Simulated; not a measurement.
**Stack of 1T-HfS2 under WGe2P4, shifted by two thirds of the diagonal in a perpendicular field**

The cell holds 10 atoms: 2 S, 1 Hf, 4 P, 2 Ge and 1 W. Its edges and angles: a = 3.528 Å, b = 3.528 Å, c = 33.381 Å, α = 90.0°, β = 90.0°, γ = 120.0°. Regions: layer 1: 1T-HfS2, 3 atoms (2 S and 1 Hf); layer 2: WGe2P4, 7 atoms (4 P, 2 Ge and 1 W). Vacuum lies along c.

| Property | Result |
| --- | --- |
| method | plane-wave DFT, PBE-D3(BJ), built-in PAW (and 4 further levels or steps) |
| program | unnamed code |
| settings of one run | cutoff 420 eV, 18×18×1 k-mesh, smearing width 0.05 eV, 2 layers, stack of 1T-HfS2 under WGe2P4, shifted by two thirds of the diagonal, PAW set soft 2 |
| cost | 13 runs, 20 min in all on 4 threads of Arm Neoverse V2, shared host (the runs of this entry) |
| notes | The program’s warnings: xc potential rough in thin density. Semilocal functionals give gaps that are too small, and excitons are not included. The field series itself is without spin-orbit coupling. The outer anions sit over the metal atoms, one of several polytypes of such layers and not the lowest for every compound. |
| gap without field | 0.0929 eV |
| ionisation energy, upper face | 5.23 eV |
| electron affinity, upper face | 5.14 eV |
| step between the vacuum levels | -0.183 eV |
| equivalent conductor thickness, atoms held | 16.9 Å |
| equivalent conductor thickness, atoms relaxed | 17.0 Å |
| largest split over 2k that stays linear in k at 0 V/Å | 0.629 eV Å |
| largest split over 2k that stays linear in k at 0.2 V/Å | 0.336 eV Å |

The induced dipole equals that of a perfect conductor 16.92 Å thick, while the outer atoms lie 15.38 Å apart; an out-of-plane ε follows only once a thickness t is chosen, by 1 − 1/ε = 16.92 Å / t. The two faces differ: the vacuum level above lies 0.18 eV lower than the one below.

[Hosts, paths, dates, database ids (printed as entryN), source tags and the programs' standing remarks are cut or masked in the printed files.]

[Maps of the electrostatic potential energy from the program leave out the sawtooth potential of an applied field or a dipole correction, so their vacuum need not be flat; planar profiles and work functions include it.]
